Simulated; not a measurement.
Entries from a set of simulations; values are calculated unless marked as measured.

```cif
data_sbp
_symmetry_space_group_name_H-M 'R3m:H'
_symmetry_Int_Tables_number 160
_cell_length_a 3.9248
_cell_length_b 3.9248
_cell_length_c 10.0823
_cell_angle_alpha 90.000
_cell_angle_beta 90.000
_cell_angle_gamma 120.000
_cell_volume 134.50
loop_
_atom_site_label
_atom_site_type_symbol
_atom_site_symmetry_multiplicity
_atom_site_Wyckoff_symbol
_atom_site_fract_x
_atom_site_fract_y
_atom_site_fract_z
_atom_site_occupancy
Sb1 Sb 3 a 0.66667 0.33333 0.09575 1
P1 P 3 a 0.00000 0.00000 0.23032 1
_calc_subject 'SbP: relaxing a made-up structure'
_calc_method 'DFT, PBEsol, plane-wave PAW, files of the set soft_1, scalar-relativistic, no spin, cell and ions relaxed at zero pressure; PAW set soft_1 (and 1 further level or step)'
_calc_program 'unnamed code'
_calc_settings_of_one_run 'cutoff 420 eV, 8×8×8 k-mesh, Fermi-Dirac occupations, smearing width 0.05 eV, PAW set soft 1'
_calc_cost '2 runs, 11 s in all on 4 threads of Arm Neoverse V1, shared host (the runs of this entry)'
_calc_notes 'Bands cross the Fermi level, so it is a metal or semimetal at this level. Semilocal functionals can close a small real gap, so this isn’t settled for compounds with anions. Spin-orbit coupling is left out, which can matter for elements this heavy.'
_calc_space_group_relaxed 'R3m'
_calc_conventional_cell 'a = 3.925, b = 3.925, c = 10.082 Å; α = 90.0°, β = 90.0°, γ = 120.0°'
_calc_volume_per_atom '22.42 Å³ (guess 25.42)'
```

```cif
data_sbp
_symmetry_space_group_name_H-M 'R-3m:H'
_symmetry_Int_Tables_number 166
_cell_length_a 3.9140
_cell_length_b 3.9140
_cell_length_c 9.7398
_cell_angle_alpha 90.000
_cell_angle_beta 90.000
_cell_angle_gamma 120.000
_cell_volume 129.22
loop_
_atom_site_label
_atom_site_type_symbol
_atom_site_symmetry_multiplicity
_atom_site_Wyckoff_symbol
_atom_site_fract_x
_atom_site_fract_y
_atom_site_fract_z
_atom_site_occupancy
Sb1 Sb 3 b 0.66667 0.33333 0.83333 1
P1 P 3 a 0.00000 0.00000 0.00000 1
_calc_subject 'SbP: relaxing a made-up structure'
_calc_method 'DFT, PBEsol, plane-wave PAW, files of the set soft_1, scalar-relativistic, no spin, cell and ions relaxed at zero pressure; PAW set soft_1 (and 1 further level or step)'
_calc_program 'unnamed code'
_calc_settings_of_one_run 'cutoff 420 eV, 8×8×8 k-mesh, Fermi-Dirac occupations, smearing width 0.05 eV, PAW set soft 1'
_calc_cost '2 runs, 6.4 s in all on 4 threads of Arm Neoverse V1, shared host (the runs of this entry)'
_calc_notes 'Bands cross the Fermi level, so it is a metal or semimetal at this level. Spin-orbit coupling is left out, which can matter for elements this heavy.'
_calc_space_group_relaxed 'R-3m'
_calc_conventional_cell 'a = 3.914, b = 3.914, c = 9.740 Å; α = 90.0°, β = 90.0°, γ = 120.0°'
_calc_volume_per_atom '21.54 Å³ (guess 24.10)'
```

[Logs are printed without paths, hosts, clocks, repeated set-up lines and the standing remarks that a program may print on its own settings, such as how far it seeks lower states.]

[Hosts, paths, dates, database ids (printed as entryN), source tags and the programs' standing remarks are cut or masked in the printed files.]
